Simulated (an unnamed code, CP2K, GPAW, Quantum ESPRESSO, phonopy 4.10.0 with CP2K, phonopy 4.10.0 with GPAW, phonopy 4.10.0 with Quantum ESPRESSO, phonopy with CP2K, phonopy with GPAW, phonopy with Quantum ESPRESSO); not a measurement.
## YMo (Pm-3m): frozen phonons in the unit cell

Aim: the zone-centre modes of YMo (Pm-3m) from the forces on displaced atoms, in more than one program.

Method: DFT PBEsol, scalar-relativistic, plane waves, PseudoDojo norm-conserving pseudopotentials (first level), in Quantum ESPRESSO 7.5.

This is a report of a sequence of runs, with most program output left out.

The structure was built from a prototype and need not be the compound's stable phase.

## 1. Starting point

The structure is cubic, space group Pm-3m (No. 221). Conventional cell: a = 3.587 Å, b = 3.587 Å, c = 3.587 Å, α = 90.00°, β = 90.00°, γ = 90.00°. Mo has 8 Y at 3.11 Å nearest. Nearest to Y lie 8 Mo at 3.11 Å. Farther neighbours are not listed.

Coordinates:

```cif
data_structure
_symmetry_space_group_name_H-M 'Pm-3m'
_symmetry_Int_Tables_number 221
_cell_length_a 3.5875
_cell_length_b 3.5875
_cell_length_c 3.5875
_cell_angle_alpha 90.000
_cell_angle_beta 90.000
_cell_angle_gamma 90.000
_cell_volume 46.17
loop_
_atom_site_label
_atom_site_type_symbol
_atom_site_symmetry_multiplicity
_atom_site_Wyckoff_symbol
_atom_site_fract_x
_atom_site_fract_y
_atom_site_fract_z
_atom_site_occupancy
Mo1 Mo 1 a 0.00000 0.00000 0.00000 1
Y1 Y 1 b 0.50000 0.50000 0.50000 1
```

## 2. A probe with smearing

A cheap run with smearing and empty bands tells whether the crystal has a gap, which sets the smearing width and the k meshes later on.

This step: DFT PBEsol, scalar-relativistic, plane waves, PAW; PAW set soft_1 (unnamed code).

The input, input.yaml:

```yaml
crystal:
  lattice:
    - [3.58745634, 0.0, 0.0]
    - [0.0, 3.58745634, 0.0]
    - [0.0, 0.0, 3.58745634]
  atoms:
    - { symbol: Mo, position: [0.0, 0.0, 0.0] }
    - { symbol: "Y", position: [0.5, 0.5, 0.5] }
kpoints:
  mp_grid: { grid: [6, 6, 6] }
hamiltonian:
  xc: pbesol
  pseudopotentials: { kind: paw, paw: { folder: soft_1 }, xc_functional: pbe }
scf:
  occupations: { method: gaussian, width: 0.1 }
output:
  forces: true
  stress: true
  eigenvalues: true
```

Command:

```bash
> dft run input.yaml --threads 4 --pin off --max-ram 9216MiB --backend cpu --events-out ev --progress --plain --runs-dir out
```

Wall time 1.5 s (4 threads of Arm Neoverse N1, shared host); peak memory 0.29 GiB.

Numbers from this step:

```yaml
pressure: -9.370 GPa
volume_per_atom: 23.08 Å³
gap_on_the_k_mesh: 0 eV
```

No gap opens on this mesh, so smearing is kept; the start stands at -9.4 GPa.

## 3. Relaxing the cell, Quantum ESPRESSO PBEsol

A level has its own equilibrium cell, which is sought here; levels that aren't relaxed below take the first one's cell. Plane waves with PseudoDojo NC potentials: the basis doesn't move with the atoms and converges with the cutoff.

This step: DFT PBEsol, scalar-relativistic, plane waves, PseudoDojo norm-conserving pseudopotentials (Quantum ESPRESSO 7.5).

The input, relax.py:

```python
import os
import numpy as np
from ase.io import read, write
from ase.calculators.espresso import Espresso, EspressoProfile
from ase.constraints import FixSymmetry
from ase.optimize import BFGS
from ase.filters import FrechetCellFilter

def calculator(label):
    return Espresso(profile=EspressoProfile(command='mpirun -n 4 pw.x -nk 4', pseudo_dir=os.path.abspath('pseudo')), directory=label,
                    pseudopotentials={'Mo': 'Mo.upf', 'Y': 'Y.upf'}, kpts=(12, 12, 12),
                    input_data=dict(ecutwfc=84.0, ecutrho=336.0, occupations='smearing', smearing='fd', degauss=0.00735, conv_thr=1e-10,
                                    mixing_beta=0.7, electron_maxstep=200, tprnfor=True, tstress=True, disk_io='none'))

atoms = read('POSCAR')
atoms.set_constraint(FixSymmetry(atoms, symprec=1e-3))
atoms.calc = calculator('relax')
opt = BFGS(FrechetCellFilter(atoms), trajectory='relax.traj')
if not opt.run(fmax=0.002, steps=80):
    raise RuntimeError('relaxation not converged')
print('cell', atoms.cell.cellpar().round(4), 'volume per atom', round(atoms.get_volume() / len(atoms), 4))
```

The input, POSCAR:

```
Mo Y 
 1.0000000000000000
     3.5874563400000001    0.0000000000000000    0.0000000000000000
     0.0000000000000000    3.5874563400000001    0.0000000000000000
     0.0000000000000000    0.0000000000000000    3.5874563400000001
 Mo  Y  
   1   1
Direct
  0.0000000000000000  0.0000000000000000  0.0000000000000000
  0.5000000000000000  0.5000000000000000  0.5000000000000000
```

Command:

```bash
> python relax.py
```

Relaxation path:

```tsv
step	energy less that of the first step (eV)	volume (Å³)
1	0.0000	46.17
2	-0.0646	44.90
3	-0.1511	40.86
4	-0.1521	41.26
5	-0.1521	41.23
```

```tsv
conventional cell, symmetrised	before	after	change
a (Å)	3.587	3.455	-3.7 %
b (Å)	3.587	3.455	-3.7 %
c (Å)	3.587	3.455	-3.7 %
volume (Å³/atom)	23.08	20.62	-10.7 %
```

Final coordinates:

```cif
data_structure
_symmetry_space_group_name_H-M 'P 1'
_symmetry_Int_Tables_number 1
_cell_length_a 3.4548
_cell_length_b 3.4548
_cell_length_c 3.4548
_cell_angle_alpha 90.000
_cell_angle_beta 90.000
_cell_angle_gamma 90.000
_cell_volume 41.23
loop_
_atom_site_label
_atom_site_type_symbol
_atom_site_fract_x
_atom_site_fract_y
_atom_site_fract_z
_atom_site_occupancy
Mo1 Mo 0.00000 0.00000 0.00000 1
Y2 Y 0.50000 0.50000 0.50000 1
```

Worked out from the results:

```
volume per atom : 20.62 Å³
```

The cutoff is raised for this step, since the stress converges more slowly than the forces and a low one would shrink the cell.

## 4. Forces on displaced atoms, Quantum ESPRESSO PBEsol (own cell)

At the zone centre all cells move alike, so single atoms of the unit cell are moved, by 0.02 Å along the few directions that symmetry leaves unlike.

The input, forces.py:

```python
import os
import numpy as np
from ase.io import read, write
from ase.calculators.espresso import Espresso, EspressoProfile
from glob import glob

def calculator(label):
    return Espresso(profile=EspressoProfile(command='mpirun -n 4 pw.x -nk 4', pseudo_dir=os.path.abspath('pseudo')), directory=label,
                    pseudopotentials={'Mo': 'Mo.upf', 'Y': 'Y.upf'}, kpts=(12, 12, 12),
                    input_data=dict(ecutwfc=72.0, ecutrho=288.0, occupations='smearing', smearing='fd', degauss=0.00735, conv_thr=1e-10,
                                    mixing_beta=0.7, electron_maxstep=200, tprnfor=True, tstress=False, disk_io='none'))

forces = []
for name in sorted(glob('POSCAR-*')):
    atoms = read(name, format='vasp')
    atoms.calc = calculator(name.replace('POSCAR', 'disp'))
    forces.append(atoms.get_forces())
    print(name, 'energy', round(atoms.get_potential_energy(), 6), 'eV  largest force', round(float(abs(forces[-1]).max()), 5), 'eV/A', flush=True)
np.save('forces.npy', np.array(forces))
```

The input, POSCAR:

```
Mo Y 
 1.0000000000000000
     3.4547502999999988    0.0000000000000000    0.0000000000000000
     0.0000000000000000    3.4547502999999988    0.0000000000000000
     0.0000000000000000    0.0000000000000000    3.4547502999999988
 Mo  Y  
   1   1
Direct
  0.0000000000000000  0.0000000000000000  0.0000000000000000
  0.5000000000000000  0.5000000000000000  0.5000000000000000
```

The input, displace.py:

```python
import phonopy
from phonopy.interface.calculator import read_crystal_structure, write_supercells_with_displacements

cell, info = read_crystal_structure('POSCAR', interface_mode='vasp')
ph = phonopy.Phonopy(cell, supercell_matrix=[1, 1, 1], primitive_matrix='P')
ph.generate_displacements(distance=0.02)
write_supercells_with_displacements('vasp', ph.supercell, ph.supercells_with_displacements)
ph.save('phonopy_disp.yaml')
print(len(ph.supercells_with_displacements), 'displaced supercells of', len(ph.supercell), 'atoms')
```

Command:

```bash
> python displace.py
> python forces.py
```

The largest force component is 0.12 eV/Å.

## 5. Force constants by phonopy, Quantum ESPRESSO PBEsol (own cell)

Forces over shifts give the constants, symmetry fills in the rest, and the drift of the forces is removed so that the acoustic modes vanish at Γ.

The input, phonons.py:

```python
import numpy as np
import phonopy

ph = phonopy.load('phonopy_disp.yaml', produce_fc=False, is_nac=False)
f = np.load('forces.npy')
ph.forces = f - f.mean(axis=1, keepdims=True)
ph.produce_force_constants()
ph.symmetrize_force_constants()
ph.run_qpoints([[0, 0, 0]])
print('THz', np.round(ph.qpoints.frequencies[0], 3))
ph.set_irreps([0, 0, 0], degeneracy_tolerance=0.05)
ph.show_irreps()
```

Command:

```bash
> python phonons.py
```

Numbers from this step:

```yaml
highest_optical_zone_centre_mode_no_lo_to_term: 184.7 cm⁻¹
lowest_optical_zone_centre_mode: 184.7 cm⁻¹
```

No LO-TO term; unit eigenvectors of the mass-weighted matrix. The modes at Γ (shares of kinetic energy by element, %):

```tsv
mode	frequency (cm⁻¹)	symmetry	Mo %	Y %
1	0.0	T1u	52	48
2	0.0	T1u	52	48
3	0.0	T1u	52	48
4	184.7	T1u	48	52
5	184.7	T1u	48	52
6	184.7	T1u	48	52
```

Displacements in mode 4 (184.7 cm⁻¹), the largest set to 1:
```
Mo1  0.00  0.00 -0.93
Y2   0.00  0.00  1.00
```

The lowest optical mode at Γ lies at 185 cm⁻¹.

## 6. Relaxing the cell, GPAW LDA

A level has its own equilibrium cell, which is sought here; levels that aren't relaxed below take the first one's cell. Plane waves don't move with the atoms and converge with the cutoff; the PAW setups add fixed atomic parts.

This step: DFT LDA, scalar-relativistic, plane waves, GPAW PAW setups (GPAW 26.7.0).

The input, relax.py:

```python
import os
import numpy as np
from ase.io import read, write
from gpaw import GPAW, PW, FermiDirac
from ase.constraints import FixSymmetry
from ase.optimize import BFGS
from ase.filters import FrechetCellFilter

def calculator(label):
    return GPAW(mode=PW(650), xc='LDA', kpts={'size': (12, 12, 12), 'gamma': True}, occupations=FermiDirac(0.1),
                convergence={'forces': 1e-4, 'density': 1e-7}, maxiter=200, txt=label + '.txt')

atoms = read('POSCAR')
atoms.set_constraint(FixSymmetry(atoms, symprec=1e-3))
atoms.calc = calculator('relax')
opt = BFGS(FrechetCellFilter(atoms), trajectory='relax.traj')
if not opt.run(fmax=0.002, steps=80):
    raise RuntimeError('relaxation not converged')
print('cell', atoms.cell.cellpar().round(4), 'volume per atom', round(atoms.get_volume() / len(atoms), 4))
```

POSCAR is that of step 4.

Command:

```bash
> mpirun -n 4 gpaw python relax.py
```

Step by step:

```tsv
step	energy less that of the first step (eV)	volume (Å³)
1	0.0000	41.23
2	-0.0075	40.84
3	-0.0159	39.75
4	-0.0159	39.78
```

```tsv
conventional cell, symmetrised	before	after	change
a (Å)	3.455	3.414	-1.2 %
b (Å)	3.455	3.414	-1.2 %
c (Å)	3.455	3.414	-1.2 %
volume (Å³/atom)	20.62	19.89	-3.5 %
```

The relaxed structure:

```xyz
2
Lattice="3.4137 0.0000 0.0000 0.0000 3.4137 0.0000 0.0000 0.0000 3.4137" Properties=species:S:1:pos:R:3 pbc="T T T"
Mo    0.0000    0.0000    0.0000
Y     1.7069    1.7069    1.7069
```

Numbers from this step:

```
volume per atom : 19.89 Å³
```

Its volume is 3.5 % below that of the first level. The cutoff is raised for this step, since the stress converges more slowly than the forces and a low one would shrink the cell.

## 7. Forces on displaced atoms, GPAW LDA (own cell)

The input, forces.py:

```python
import os
import numpy as np
from ase.io import read, write
from gpaw import GPAW, PW, FermiDirac
from glob import glob
from ase.parallel import parprint, world

def calculator(label):
    return GPAW(mode=PW(500), xc='LDA', kpts={'size': (12, 12, 12), 'gamma': True}, occupations=FermiDirac(0.1),
                convergence={'forces': 1e-4, 'density': 1e-7}, maxiter=200, txt=label + '.txt')

forces = []
for name in sorted(glob('POSCAR-*')):
    atoms = read(name, format='vasp')
    atoms.calc = calculator(name.replace('POSCAR', 'disp'))
    forces.append(atoms.get_forces())
    parprint(name, 'energy', round(atoms.get_potential_energy(), 6), 'eV  largest force', round(float(abs(forces[-1]).max()), 5), 'eV/A', flush=True)
if world.rank == 0:
    np.save('forces.npy', np.array(forces))
```

The input, POSCAR:

```
Mo Y 
 1.0000000000000000
     3.4137390999999999    0.0000000000000000    0.0000000000000000
     0.0000000000000000    3.4137390999999999    0.0000000000000000
     0.0000000000000000    0.0000000000000000    3.4137390999999999
 Mo  Y  
   1   1
Direct
  0.0000000000000000  0.0000000000000000  0.0000000000000000
  0.4999999999999999  0.4999999999999999  0.4999999999999999
```

displace.py is that of step 4.

Command:

```bash
> python displace.py
> mpirun -n 4 gpaw python forces.py
```

Worked out from the results:

- net force left over, by displaced cell: 0, 0 eV/Å

The largest force component is 0.12 eV/Å.

## 8. From forces to phonons, GPAW LDA (own cell)

phonons.py is that of step 5.

Command:

```bash
> python phonons.py
```

Worked out from the results:

| Item | Value |
| --- | --- |
| highest optical zone-centre mode (no LO-TO term) | 185.8 cm⁻¹ |
| lowest optical zone-centre mode | 185.8 cm⁻¹ |

No LO-TO term; unit eigenvectors of the mass-weighted matrix. The modes at Γ (shares of kinetic energy by element, %):

```tsv
mode	frequency (cm⁻¹)	symmetry	Mo %	Y %
1	0.0	T1u	52	48
2	0.0	T1u	52	48
3	0.0	T1u	52	48
4	185.8	T1u	48	52
5	185.8	T1u	48	52
6	185.8	T1u	48	52
```

The highest optical mode goes from 184.7 cm⁻¹ in the first level to 185.8 cm⁻¹, in a cell 3.5 % smaller.

## 9. The two compared: Quantum ESPRESSO PBEsol PseudoDojo 72 (own cell) and GPAW LDA 500 (own cell)

Modes are matched by rank at each shared wavevector, so modes of unlike symmetry can be paired where their order differs.

Numbers from this step:

* root-mean-square difference: 1.18 cm⁻¹
* largest difference: 1.18 cm⁻¹

Mode numbers are those of the first run; the acoustic modes at Γ are left out. Frequencies side by side, by row:

```tsv
q (reciprocal lattice)	mode	Quantum ESPRESSO PBEsol PseudoDojo 72 (own cell) (cm⁻¹)	GPAW LDA 500 (own cell) (cm⁻¹)
0 0 0	4	184.7	185.8
0 0 0	5	184.7	185.8
0 0 0	6	184.7	185.8
```

The largest difference on the solved modes is 1.18 cm⁻¹, 0.64 % of the first level's highest frequency.

## 10. Displaced cells, CP2K PBEsol DZVP-MOLOPT-SR-GTH

Gaussian orbitals (DZVP-MOLOPT-SR-GTH) carry the states and a plane-wave grid the density; both limit the forces.

This step: DFT PBEsol, Gaussian and plane waves, DZVP-MOLOPT-SR-GTH basis, GTH pseudopotentials (CP2K 2026.2).

The input, forces.py:

```python
import os
import numpy as np
from ase.io import read, write
from ase.units import Rydberg
from ase.calculators.cp2k import CP2K
from glob import glob

INP = '''&FORCE_EVAL
 &DFT
  &XC
   &XC_FUNCTIONAL 
    &PBE
     PARAMETRIZATION PBESOL
    &END
   &END
  &END
  &MGRID
   REL_CUTOFF 60
  &END
  &QS
   EPS_DEFAULT 1E-12
  &END
  &KPOINTS
   SCHEME MONKHORST-PACK 12 12 12
   GAMMA_CENTERED T
  &END
  &SCF
   EPS_SCF 2E-8
   SCF_GUESS ATOMIC
   ADDED_MOS 8
   &DIAGONALIZATION
   &END
   &MIXING
    METHOD BROYDEN_MIXING
    ALPHA 0.2
    NBUFFER 10
   &END
   &SMEAR
    METHOD FERMI_DIRAC
    ELECTRONIC_TEMPERATURE 1160
   &END
  &END
 &END
&END'''

def calculator(label):
    return CP2K(command='mpirun -n 4 cp2k.psmp -s', label=label, xc=None, basis_set='DZVP-MOLOPT-SR-GTH', basis_set_file='BASIS_MOLOPT',
                potential_file='GTH_POTENTIALS', pseudo_potential='GTH-PBE', cutoff=800 * Rydberg, max_scf=200,
                stress_tensor=False, print_level='MEDIUM', inp=INP)

forces = []
for name in sorted(glob('POSCAR-*')):
    atoms = read(name, format='vasp')
    atoms.calc = calculator(name.replace('POSCAR', 'disp'))
    forces.append(atoms.get_forces())
    print(name, 'energy', round(atoms.get_potential_energy(), 6), 'eV  largest force', round(float(abs(forces[-1]).max()), 5), 'eV/A', flush=True)
    atoms.calc.close()
np.save('forces.npy', np.array(forces))
```

The input, POSCAR:

```
Mo Y 
 1.0000000000000000
     3.4547502999999988    0.0000000000000000    0.0000000000000000
     0.0000000000000000    3.4547502999999988    0.0000000000000000
     0.0000000000000000    0.0000000000000000    3.4547502999999988
 Mo  Y  
   1   1
Direct
  0.0000000000000000  0.0000000000000000  0.0000000000000000
  0.5000000000000000  0.5000000000000000  0.5000000000000000
```

displace.py is that of step 7.

Command:

```bash
> python displace.py
> python forces.py
```

Numbers from this step:

| Property | Result |
| --- | --- |
| net force left over, by displaced cell | 2.00e-5, 7.00e-5 eV/Å |

The largest force component is 0.12 eV/Å.

## 11. Force constants by phonopy, CP2K PBEsol DZVP-MOLOPT-SR-GTH

phonons.py is that of step 8.

Command:

```bash
> python phonons.py
```

Worked out from the results:

```yaml
highest_optical_zone_centre_mode_no_lo_to_term: 186.3 cm⁻¹
lowest_optical_zone_centre_mode: 186.3 cm⁻¹
```

No LO-TO term; unit eigenvectors of the mass-weighted matrix. Modes at Γ, with each element's share of the kinetic energy:

```tsv
mode	frequency (cm⁻¹)	symmetry	Mo %	Y %
1	0.0	T1u	52	48
2	0.0	T1u	52	48
3	0.0	T1u	52	48
4	186.3	T1u	48	52
5	186.3	T1u	48	52
6	186.3	T1u	48	52
```

The highest optical mode goes from 184.7 cm⁻¹ in the first level to 186.3 cm⁻¹ in the same cell.

## 12. The two compared: Quantum ESPRESSO PBEsol PseudoDojo 72 (own cell) and CP2K PBEsol DZVP-MOLOPT-SR-GTH 800

Modes are paired by rank here, not by symmetry.

Numbers from this step:

```yaml
root_mean_square_difference: 1.6 cm⁻¹
largest_difference: 1.6 cm⁻¹
```

Mode numbers are those of the first run; the acoustic modes at Γ are left out. Frequencies side by side, by row:

```tsv
q (reciprocal lattice)	mode	Quantum ESPRESSO PBEsol PseudoDojo 72 (own cell) (cm⁻¹)	CP2K PBEsol DZVP-MOLOPT-SR-GTH 800 (cm⁻¹)
0 0 0	4	184.7	186.3
0 0 0	5	184.7	186.3
0 0 0	6	184.7	186.3
```

The largest difference on the solved modes is 1.60 cm⁻¹, 0.87 % of the first level's highest frequency.

## 13. All levels side by side

Results are set side by side.

Optical modes at the zone centre, no LO-TO term. Levels:

```tsv
level	volume (Å³/atom)	highest (cm⁻¹)	median (cm⁻¹)	lowest optical (cm⁻¹)	imaginary modes
Quantum ESPRESSO PBEsol PseudoDojo 72 (own cell)	20.62	184.7	184.7	184.7	0
GPAW LDA 500 (own cell)	19.89	185.8	185.8	185.8	0
CP2K PBEsol DZVP-MOLOPT-SR-GTH 800	20.62	186.3	186.3	186.3	0
```

The highest mode spans 184.7 to 186.3 cm⁻¹ over the rows.

## 14. Summary of results

```
space group after relaxation                                                      : Pm-3m
highest and lowest optical mode, Quantum ESPRESSO PBEsol PseudoDojo 72 (own cell) : 185 and 185 cm⁻¹
highest and lowest optical mode, GPAW LDA 500 (own cell)                          : 186 and 186 cm⁻¹
highest and lowest optical mode, CP2K PBEsol DZVP-MOLOPT-SR-GTH 800               : 186 and 186 cm⁻¹
highest optical zone-centre mode (no LO-TO term) (first level)                    : 184.7 cm⁻¹
```

**Reading.** With Quantum ESPRESSO PBEsol the optical modes of YMo at the zone centre lie at 185 cm⁻¹, so it is stable at Γ. In the first level's cell, CP2K PBEsol DZVP-MOLOPT-SR-GTH 800 misses Quantum ESPRESSO PBEsol PseudoDojo 72 by 0.87 % of its highest frequency (root mean square). Each in its own relaxed cell, GPAW LDA 500 misses Quantum ESPRESSO PBEsol PseudoDojo 72 by 0.64 % of its highest frequency (root mean square). GPAW LDA 500 (own cell) and CP2K PBEsol DZVP-MOLOPT-SR-GTH 800 stand 0.23 % apart by the same measure, nearer to each other than either is to the first. The cell of GPAW LDA 500 differs by 3.5 % in volume, so its closeness in frequency holds a cancellation. Where modes are paired by rank, a crossing of modes can hide larger changes than these shares show. No row of the table has an imaginary mode at the zone centre; other wavevectors were not solved. These are harmonic frequencies at zero temperature: anharmonic shifts and linewidths and thermal expansion are left out. In a metal the frequencies hang on the k mesh and the smearing, most of all near Kohn anomalies. The runs are without spin polarisation, although the cell has an odd electron count or an open d or f shell, so a magnetic state was not tested. The unnamed code's run uses PAW files made for PBE under another functional. The structure is a hypothetical one, built on a prototype. The electrons are smeared by 0.0999611 and 0.1 eV in the forces, which acts like an electron temperature; in a metal or semimetal, modes can move by several per cent with it and with the k mesh.

[Host names and launcher messages were left out of these logs when they were recorded.]

[Logs are printed without paths, hosts, clocks, repeated set-up lines and the standing remarks that a program may print on its own settings, such as how far it seeks lower states.]

[Hosts, paths, dates, database ids (printed as entryN), source tags and the programs' standing remarks are cut or masked in the printed files.]
